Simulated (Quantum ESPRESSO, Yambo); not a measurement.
# SnS2 (2H monolayer): G0W0 with Yambo, start to end, part 2 of 2

Aim: the G0W0 gap of SnS2 (2H monolayer) on PBE, step by step.

Quantum ESPRESSO 7.5 and Yambo 5.3.0; PBE and many-body steps on it, plane waves. Known limits of the many-body steps: not at the basis limit; no spin-orbit coupling.

So far. Step 3 (Bands along the symmetry lines): The gap is 0.771 eV, as in the run before at this level. Step 4 (Empty states on the mesh, 9×9×1 mesh, 72 bands): On this mesh the gap is 0.842 eV. The earlier step found 0.772 eV, so this mesh misses an edge.

### Step 5. Conversion and set-up

This step: Yambo 5.3.0; conversion and set-up on PBE, plane waves, norm-conserving pseudopotentials.

The states are converted to the many-body program's format and the q mesh is built.

The run is started by

```
(cd o/x.save; p2y > p2y.log; mv SAVE ../..); yambo > setup.log
```

Output:

```text
 Yambo, version 5.3.0

 [02] CORE Variables Setup
 =========================

  [02.01] Unit cells
  ==================

  Cell kind             :  HCP
  Atoms in the cell     :  Sn  S
  number of Sn atoms    :  1
  number of S  atoms    :  2

  List of atomic masses
  Mass of Sn    :  118.7100
  Mass of S     :  32.06000

  List of atomic coordinates    : [cc]
  Sn1       : -0.26843E-10   3.9467       14.173      order 1
  S1       :   3.41798   1.97337  17.22989  order 2
  S2       :   3.41798   1.97337  11.11601  order 3

  Alat factors          :   6.83596   5.92011  28.34589 [a.u.]
  Direct lattice volume :   1147.15    [a.u.]
  Direct lattice vectors:  A[ 1 ]  A[ 2 ]  A[ 3 ]
   A[ 1 ]:   1.0000     -0.95761E-10   0.0000      [iru]
    6.8360     -0.56692E-09   0.0000      [cc]
   A[ 2 ]: -0.500000  1.000000  0.000000  [iru]
  -3.417978  5.920111  0.000000  [cc]
   A[ 3 ]:  0.000000  0.000000  1.000000  [iru]
    0.00000   0.00000  28.34589  [cc]

  Recip. lattice volume :  0.216232 [a.u.]
  Recip. lattice vectors:  B[ 1 ]  B[ 2 ]  B[ 3 ]
   B[ 1 ]:  1.000000  0.500000  0.000000  [iku]
   0.919138  0.530664 -0.000000  [cc]
   B[ 2 ]:  0.95761E-10   1.0000       0.0000      [iku]
   0.88018E-10   1.0613      -0.0000      [cc]
   B[ 3 ]:  0.000000  0.000000  1.000000  [iku]
  -0.000000 -0.000000  0.221661  [cc]

  [02.02] Symmetries
  ==================

  Inversion symmetry    : yes
  Spatial inversion     : no
  Inversion index       :  13
  K-space Time-reversal : yes
  Magnetic symmetries   : no
  Time-reversal derived K-space symmetries:  13  24
  Group table correct   : yes
  Symmetries units      :  [cc]

   [S  1]:   1.0000      0.21482E-26   0.0000     -0.92826E-16   1.0000       0.0000       0.0000       0.0000       1.0000
   [S  2]:  -1.0000      0.16586E-09   0.0000      0.15960E-09   1.0000       0.0000       0.0000       0.0000      -1.0000
   [S  3]: -0.500000  0.866025  0.000000 -0.866025 -0.500000  0.000000  0.000000  0.000000  1.000000
[...]
[S  9]: -0.500000 -0.866025  0.000000  0.866025 -0.500000  0.000000  0.000000  0.000000 -1.000000
   [S 10]: -0.500000  0.866025  0.000000 -0.866025 -0.500000  0.000000  0.000000  0.000000 -1.000000
     [... 12 further rows ...]
   [S*23]: -0.500000 -0.866025 -0.000000 -0.866025  0.500000 -0.000000 -0.000000 -0.000000 -1.000000
   [S*24]: -0.500000  0.866025 -0.000000  0.866025  0.500000 -0.000000 -0.000000 -0.000000 -1.000000

  [02.03] Reciprocal space
  ========================

  nG shells         :   5428
  nG charge         :  119265
  nG WFs            :  17929
  nC WFs            :  14964
  G-vecs. in first 80 shells:  [ Number ]
     1    3    5    7    9   15   27   29   41
    53   55   67   79   81   93   95  101  113
   125  137  149  151  163  175  181  193  205
[...]
787   811   823   835   847   849   873   885
  ...
[...]
WF components:  14857
  K [ 3]         [rlu]: -0.12389E-26  0.22222       0.0000
         WF components:  14899
[...]
K [ 8]         [rlu]:  0.111111  0.333333  0.000000
[...]
K [ 9]         [rlu]:  0.111111  0.444444  0.000000
[...]
K [10]         [rlu]:  0.222222  0.222222  0.000000
[...]
K [11]         [rlu]:  0.222222  0.333333  0.000000
         WF components:  14928
  K [12]         [rlu]:  0.333333  0.333333  0.000000
         WF components:  14964

  [02.05] Energies & Occupations
  ==============================

  [X] === General ===
  [X] Electronic Temperature                        :  0.000000  0.000000 [eV K]
  [X] Bosonic    Temperature                        :  0.000000  0.000000 [eV K]
  [X] Finite Temperature mode                       : no
  [X] El. density                                   :  0.20001E+24 [cm-3]
  [X] Fermi Level                                   : -0.737716 [eV]

  [X] === Gaps and Widths ===
  [X] Conduction Band Min                           :  0.842408 [eV]
  [X] Valence Band Max                              :  0.000000 [eV]
  [X] Filled Bands                                  :  17
  [X] Empty Bands                                   :   18   72
  [X] Direct Gap                                    :  1.095928 [eV]
  [X] Direct Gap localized at k                     :  1
  [X] Indirect Gap                                  :  0.842408 [eV]
  [X] Indirect Gap between kpts                     :   1   5
  [X] Last valence band width                       :  0.567337 [eV]
  [X] 1st conduction band width                     :  1.221909 [eV]

  E @ K [ 1]:  [eV]
  -129.4413  -85.2346  -85.2346  -85.1681  -21.4436  -21.4436  -21.3602  -21.3382
[...]
occ @ K [ 1]
[...]
E @ K [ 2]:  [eV]
[...]
occ @ K [ 2]
[...]
E @ K [ 3]:  [eV]
[...]
occ @ K [ 3]
[...]
E @ K [ 8]:  [eV]
[...]
occ @ K [ 8]
[...]
E @ K [ 9]:  [eV]
[...]
occ @ K [ 9]
[...]
E @ K [10]:  [eV]
[...]
occ @ K [10]
[...]
E @ K [11]:  [eV]
[...]
occ @ K [11]
[...]
E @ K [12]:  [eV]
[...]
occ @ K [12]
[...]
0.000000  0.000000  0.000000  0.000000  0.000000  0.000000  0.000000  0.000000
   0.000000  0.000000  0.000000  0.000000  0.000000  0.000000  0.000000  0.000000

 [03] Transferred momenta grid and indexing
 ==========================================

 IBZ Q-points                                      :  12
 BZ  Q-points                                      :   81

 K/Q-points units:
 rlu = crystal or reduced units; cc = cartesian coordinates; iku = interal k-units

 Q [ 1]         [rlu]:  0.000000  0.000000  0.000000
 Q [ 2]         [rlu]: -0.11910E-16  0.11111       0.0000
 Q [ 3]         [rlu]: -0.23819E-16  0.22222       0.0000
[...]
Q [ 8]         [rlu]:  0.111111  0.333333  0.000000
 Q [ 9]         [rlu]:  0.111111  0.444444  0.000000
 Q [10]         [rlu]:  0.222222  0.222222  0.000000
 Q [11]         [rlu]:  0.222222  0.333333  0.000000
 Q [12]         [rlu]:  0.333333  0.333333  0.000000

  [03.01] X indexes
  =================

   [03.01.01] Sigma indexes
   ========================

 [06] Game Over & Game summary
```

### Step 6. Screening and self-energy, 9×9×1 mesh, 72 bands, screening to 74.8 eV

Now the one-shot GW correction: screening in the RPA, then the self-energy of the levels asked for.

This step: G0W0 on PBE, plane waves, norm-conserving pseudopotentials.

Input file gw1.in:

```
HF_and_locXC
gw0
dyson
ppa
em1d
rim_cut
rim_w
RandQpts= 3000000
RandGvec= 100 RL
CUTGeo= "slab z"
RandGvecW= 9 RL
EXXRLvcs= 84 Ry
VXCRLvcs= 336 Ry
Chimod= "HARTREE"
% BndsRnXp
 1 | 72 |
%
NGsBlkXp= 5.5 Ry
% LongDrXp
 1 | 1 | 0 |
%
% GbndRnge
 1 | 72 |
%
DysSolver= "n"
ExtendOut
PPAPntXp= 27.21138 eV
% QPkrange
 1 | 1 | 16 | 19 |
 5 | 5 | 16 | 19 |
%
```

The run is started by

```
OMP_NUM_THREADS=1 mpirun -n 4 yambo -F gw1.in -J gw1 -C gw1 > gw1.log
```

Output:

```text
 Yambo, version 5.3.0

 [02] CORE Variables Setup
 =========================

  [... cell, symmetries and grids as in the set-up ...]

  [02.05] Energies & Occupations
  ==============================

  [X] === General ===
  [X] Electronic Temperature                        :  0.000000  0.000000 [eV K]
  [X] Bosonic    Temperature                        :  0.000000  0.000000 [eV K]
  [X] Finite Temperature mode                       : no
  [X] El. density                                   :  0.20001E+24 [cm-3]
  [X] Fermi Level                                   : -0.737716 [eV]

  [X] === Gaps and Widths ===
  [X] Conduction Band Min                           :  0.842408 [eV]
  [X] Valence Band Max                              :  0.000000 [eV]
  [X] Filled Bands                                  :  17
  [X] Empty Bands                                   :   18   72
  [X] Direct Gap                                    :  1.095928 [eV]
  [X] Direct Gap localized at k                     :  1
  [X] Indirect Gap                                  :  0.842408 [eV]
  [X] Indirect Gap between kpts                     :   1   5
  [X] Last valence band width                       :  0.567337 [eV]
  [X] 1st conduction band width                     :  1.221909 [eV]

 [03] Transferred momenta grid and indexing
 ==========================================

 IBZ Q-points                                      :  12
 BZ  Q-points                                      :   81

 K/Q-points units:
 rlu = crystal or reduced units; cc = cartesian coordinates; iku = interal k-units

 Q [ 1]         [rlu]:  0.000000  0.000000  0.000000
 Q [ 2]         [rlu]: -0.11910E-16  0.11111       0.0000
 Q [ 3]         [rlu]: -0.23819E-16  0.22222       0.0000
 Q [ 4]         [rlu]: -0.35729E-16  0.33333       0.0000
 Q [ 5]         [rlu]: -0.47638E-16  0.44444       0.0000
 Q [ 6]         [rlu]:  0.111111  0.111111  0.000000
 Q [ 7]         [rlu]:  0.111111  0.222222  0.000000
 Q [ 8]         [rlu]:  0.111111  0.333333  0.000000
 Q [ 9]         [rlu]:  0.111111  0.444444  0.000000
 Q [10]         [rlu]:  0.222222  0.222222  0.000000
 Q [11]         [rlu]:  0.222222  0.333333  0.000000
 Q [12]         [rlu]:  0.333333  0.333333  0.000000

 [04] Coloumb potential Random Integration (RIM)
 ===============================================

 Performing RIM of v_slab

  [04.01] RIM initialization
  ==========================

  * Diagonal components only detected *

  8 x (sBL volume)        :  0.021356 [a.u.]
  sBZ random points       :  3000000
  Points outside the sBZ  :  24000829
  RL volume               :  0.216232 [a.u.]
  Integrated volume       :  0.216225 [a.u.]

  [04.02] RIM integrals
  =====================

  Gamma point sphere radius             :  0.027689 [a.u.]
  Points outside the sphere             :  2398884
  [Int_sBZ(q=0) 1/q^2]*(Vol_sBZ)^(-1/3) =:  7.189894
                                 should be <:  7.795600

  Summary of Coulomb integrals for non-metallic bands |Q|[au] RIM/Bare

  Q [1] 0.100000E-4 0.922302 * Q [2] 0.117925 0.880382
  Q [6] 0.204253 0.978840 * Q [3] 0.235851 0.992525
  Q [7] 0.312001 1.005955 * Q [4] 0.353776 1.007887
  Q [10] 0.408506 1.008101 * Q [8] 0.425186 1.007978
  Q [5] 0.471702 1.007313 * Q [11] 0.514025 1.006530
  Q [9] 0.540402 1.006088 * Q [12] 0.612759 1.004918
  Non-periodic chartesian directions : none
  Optical renormalization            :  28.34589 [au]
  Polarizability dimension           : length

 [05] Coloumb potential CutOffslab
 =================================

 Cut directionsZ
 Slab Cutoff:Z
 Symmetry test passed : yes

 [06] Dipoles
 ============

  [06.01] Setup: observables and procedures
  =========================================

  [WARNING] [x,Vnl] slows the Dipoles computation. To neglect it rename the ns.kb_pp file

 [07] Dynamic Dielectric Matrix (PPA)
 ====================================

 [WR./gw1//ndb.pp]---------------------------------------------------------------
  Brillouin Zone Q/K grids (IBZ/BZ)                :   12   81   12   81
  RL vectors                                       :  17943 [WF]
  Coulomb cutoff potential                         : slab z
  Electronic Temperature                           :  0.000000 [K]
  Bosonic    Temperature                           :  0.000000 [K]
  PPA    diel. fun.  energies                      : Perdew, Burke & Ernzerhof(X)+Perdew, Burke & Ernzerhof(C)
  wavefunctions                                    : Perdew, Burke & Ernzerhof(X)+Perdew, Burke & Ernzerhof(C)
  Global Gauge                                     : length
  X matrix size                                    :  305
  X band range                                     :    1   72
  X e/h energy range                               : -1.000000 -1.000000 [eV]
  X Time ordering                                  : R
  X Hxc Kernel                                     : HARTREE
  X Drude frequency                                :  0.000000  0.000000
  X poles                                          :  100.0000 [o/o]
  RL vectors in the sum                            :  17943
  [r,Vnl] included                                 : yes
  Field direction                                  :  0.707107E-5  0.707107E-5   0.00000
  BZ energy Double Grid                            : no
  BZ energy DbGd points                            : 0
  BZ Q point size factor                           : -1.000000
  X Optical Averaged directions                    : none

 [08] Local Exchange-Correlation + Non-Local Fock
 ================================================

 [VXC] Plane waves :  119265
 [EXS] Plane waves :  14891

 QP @ state[ 1 ] K range:  1  1
 QP @ state[ 1 ] b range:  16  19
 QP @ state[ 2 ] K range:   5   5
 QP @ state[ 2 ] b range:  16  19

 [xc] Functional : Perdew, Burke & Ernzerhof(X)+Perdew, Burke & Ernzerhof(C)
 [xc] LIBXC used to calculate xc functional
  PP Number of Atomic Species                      :  2
  NLCC RL compoments                               :  119265
  PP Number of Atomic Species                      :  2
  NLCC RL compoments                               :  119265

 [xc] E_xc :  -22.32112 [Ha]
      E_xc :  -44.64225 [Ry]

  Local XC kind (lXC) : Perdew, Burke & Ernzerhof(X)+Perdew, Burke & Ernzerhof(C)
  Non-Local XC kind (nlXC) : Hartree-Fock

  Corrections @ K [1] :  [eV]
 <16|nlXC|16> = -15.81373  0.79460E-18 <16|lXC|16> = -13.46171  0.18882E-15
 <17|nlXC|17> = -15.81373 -0.63995E-17 <17|lXC|17> = -13.46171  0.000000
 <18|nlXC|18> = -9.362359 -0.18063E-17 <18|lXC|18> = -12.47901 -0.18882E-15
 <19|nlXC|19> = -6.292566 -0.12025E-17 <19|lXC|19> = -10.61529  0.56645E-15

  Corrections @ K [5] :  [eV]
 <16|nlXC|16> = -15.82727 -0.35208E-18 <16|lXC|16> = -13.23730  0.28323E-15
 <17|nlXC|17> = -15.94104 -0.41542E-17 <17|lXC|17> = -12.90223 -0.94408E-16
 <18|nlXC|18> = -9.278149 -0.12338E-17 <18|lXC|18> = -12.56234  0.23602E-16
 <19|nlXC|19> = -6.659942 -0.13984E-17 <19|lXC|19> = -10.67679 -0.94408E-16

 [09] Dyson equation: Newton solver
 ==================================

  [09.01] RIM-W interpolation
  ===========================

  [WARNING] RIM-W works only for 2D semiconductors with slab cutoff
  Found compatible q grid: 2D
  q_min[ 1 ]:  0.11111      0.83188E-12   0.0000     [rlu]
   0.111111  0.055556  0.000000 [iku]
  q_min[ 2 ]:  0.11910E-16  0.11111       0.0000     [rlu]
   0.10640E-10  0.11111       0.0000     [iku]
  G-vectors :   9
  G-vectors loaded:   61
  Number of interpolated frequencies:  2

  Evaluating coefficients q = 0
  Evaluating coefficients q = 0

  [09.02] RIM-W integrals
  =======================

  8 x (sBL volume)        :  0.021356 [a.u.]
  sBZ random points       :  3000000
  Points outside the sBZ  :  24000829
  RL volume               :  0.216232 [a.u.]
  Integrated volume       :  0.216225 [a.u.]

  [09.03] RIM integrals
  =====================

  Comparison between head Wc = W - v averages: < Wc > [au] RIM-W/RIM

   < -Wc [Q = 1] > 0.202394E-1 0.219159E-4 * < -Wc [Q = 2] > 0.004831 0.004735
   < -Wc [Q = 3] > 0.001112 0.001098 * < -Wc [Q = 4] > 0.413132E-3 0.409351E-3
   < -Wc [Q = 5] > 0.194940E-3 0.193640E-3 * < -Wc [Q = 6] > 0.001553 0.001533
   < -Wc [Q = 7] > 0.571414E-3 0.566454E-3 * < -Wc [Q = 8] > 0.260069E-3 0.258541E-3
   < -Wc [Q = 9] > 0.136706E-3 0.136092E-3 * < -Wc [Q = 10] > 0.291796E-3 0.290323E-3
   < -Wc [Q = 11] > 0.159898E-3 0.159355E-3 * < -Wc [Q = 12] > 0.998528E-4 0.996197E-4

  Comparison between head Wc = W - v averages: < Wc > [au] RIM-W/RIM

   < -Wc [G = 1,G`=0] > 0.202394E-1 0.219159E-4 * < -Wc [G = 2,G`=0] >-0.886506E-3  0.00000
   < -Wc [G = 3,G`=0] >-0.886506E-3  0.00000 * < -Wc [G = 4,G`=0] >-0.127963E-4  0.00000
   < -Wc [G = 5,G`=0] >-0.127963E-4  0.00000 * < -Wc [G = 6,G`=0] > 0.816784E-4  0.00000
   < -Wc [G = 7,G`=0] > 0.816784E-4  0.00000 * < -Wc [G = 8,G`=0] >-0.957221E-5  0.00000
   < -Wc [G = 9,G`=0] >-0.957221E-5  0.00000

 [10] G0W0 (W PPA)
 =================

 [  GW  ] Bands range     :    1   72
 [GW/PPA] G damping       :  0.100000 [eV]

 QP @ state[ 1 ] K range:  1  1
 QP @ state[ 1 ] b range:  16  19
 QP @ state[ 2 ] K range:   5   5
 QP @ state[ 2 ] b range:  16  19

  Sc/G bands                                       :    1   72
  Sc/G damping                                     :  0.100000 ev
  Sc bands terminator                              : no
  Sx RL components                                 :  14891

  QP @ state[ 1 ] K range                          :  1  1
  QP @ state[ 1 ] b range                          :  16  19
  QP @ state[ 2 ] K range                          :   5   5
  QP @ state[ 2 ] b range                          :  16  19
  GF energies kind                                 : Perdew, Burke & Ernzerhof(X)+Perdew, Burke & Ernzerhof(C)
  GF WF`s kind                                     : Perdew, Burke & Ernzerhof(X)+Perdew, Burke & Ernzerhof(C)
  Xs energies kind                                 : Perdew, Burke & Ernzerhof(X)+Perdew, Burke & Ernzerhof(C)
  Xs WF`s kind                                     : Perdew, Burke & Ernzerhof(X)+Perdew, Burke & Ernzerhof(C)

 [14] Game Over & Game summary
```

This step gave:

| Item | Value |
| --- | --- |
| G0W0 gap on the points computed | 2.383 eV |
| starting gap on the mesh | 0.8424 eV |
| k of the valence top | 0, 0, 0 |
| k of the conduction bottom | 0, 0.4444, 0 |
| least direct G0W0 gap on the computed points | 2.547 eV |
| Z at the valence top | 0.752 |
| Z at the conduction bottom | 0.7770 |

The gap on the mesh goes from 0.84 eV to 2.38 eV, a correction of +1.54 eV. The start differs from the 0.77 eV found before because the two sample other k points.

Limits: finite bands, cutoff and mesh; no spin-orbit coupling. v1 is the top filled band, c1 the lowest empty one. The levels before and after the correction (eV, zero at the valence-band top of each column):

|  | conduction bottom | valence top |
| --- | --- | --- |
| Kohn-Sham | 0.84 | 0.00 |
| G0W0 | 2.38 | 0.00 |

|  | level | energy (eV) |
| --- | --- | --- |
| Kohn-Sham | Γ v2-v1 | 0.000 |
| Kohn-Sham | Γ c1 | 1.096 |
| Kohn-Sham | Γ c2 | 4.566 |
| Kohn-Sham | (0 0.444 0) v2 | -0.605 |
| Kohn-Sham | (0 0.444 0) v1 | -0.322 |
| Kohn-Sham | (0 0.444 0) c1 | 0.842 |
| Kohn-Sham | (0 0.444 0) c2 | 2.866 |
| G0W0 | Γ v2-v1 | 0.000 |
| G0W0 | Γ c1 | 2.547 |
| G0W0 | Γ c2 | 5.967 |
| G0W0 | (0 0.444 0) v2 | -0.670 |
| G0W0 | (0 0.444 0) v1 | -0.521 |
| G0W0 | (0 0.444 0) c1 | 2.383 |
| G0W0 | (0 0.444 0) c2 | 4.168 |

### Step 7. Where the time went

Times are wall times on the hardware named with each run, good to a factor of about two.

| step | time | memory (GiB) |
| --- | --- | --- |
| ground state | 26 s | 0.63 |
| bands along the symmetry lines | 10 s | 0.47 |
| empty states on the mesh | 27 s | 0.72 |

### Step 8. Summary of results

```json
{"PBE gap": "0.77 eV, indirect", "G0W0 gap on the mesh": "2.38 eV", "G0W0 gap over the zone (rigid shift)": "2.31 eV", "GW settings": "9×9×1 mesh, 72 bands, screening to 74.8 eV, Godby-Needs plasmon pole", "known limits": "not at the basis limit; no spin-orbit coupling"}
```

What this shows: G0W0 moves the gap on the mesh from 0.84 eV to 2.38 eV (+1.54 eV), with Z of 0.75 and 0.78 at the edges. The mesh misses the band edges by 0.07 eV in all; a rigid shift gives 2.31 eV for the zone. Only 2 of the mesh's irreducible points were corrected, so a valley elsewhere could overtake. The dearest step here is «screening and self-energy». Bands and cutoff are finite, so the gap is not at the basis limit. The miss can reach some tenths of an eV and take either sign; the mesh is an error of its own. In the G0W0 run levels were corrected at 2 k points alone, so a gap called «on the mesh» is the least over those, and an edge elsewhere would be missed. A denser mesh or path gives a starting gap of 0.77 eV: the GW mesh misses a band edge, so its gaps are not the fundamental one. The many-body steps are scalar-relativistic: spin-orbit coupling is not in them.

[Paths, hosts, dates, memory and timing lines, banners, echoed tables and standing remarks are left out of the program output.]

[Logs are printed without paths, hosts, clocks, repeated set-up lines and the standing remarks that a program may print on its own settings, such as how far it seeks lower states.]

[Runs of the session that timed out or met a known fault of the program may be left out.]

[Hosts, paths, dates, database ids (printed as entryN), source tags and the programs' standing remarks are cut or masked in the printed files.]
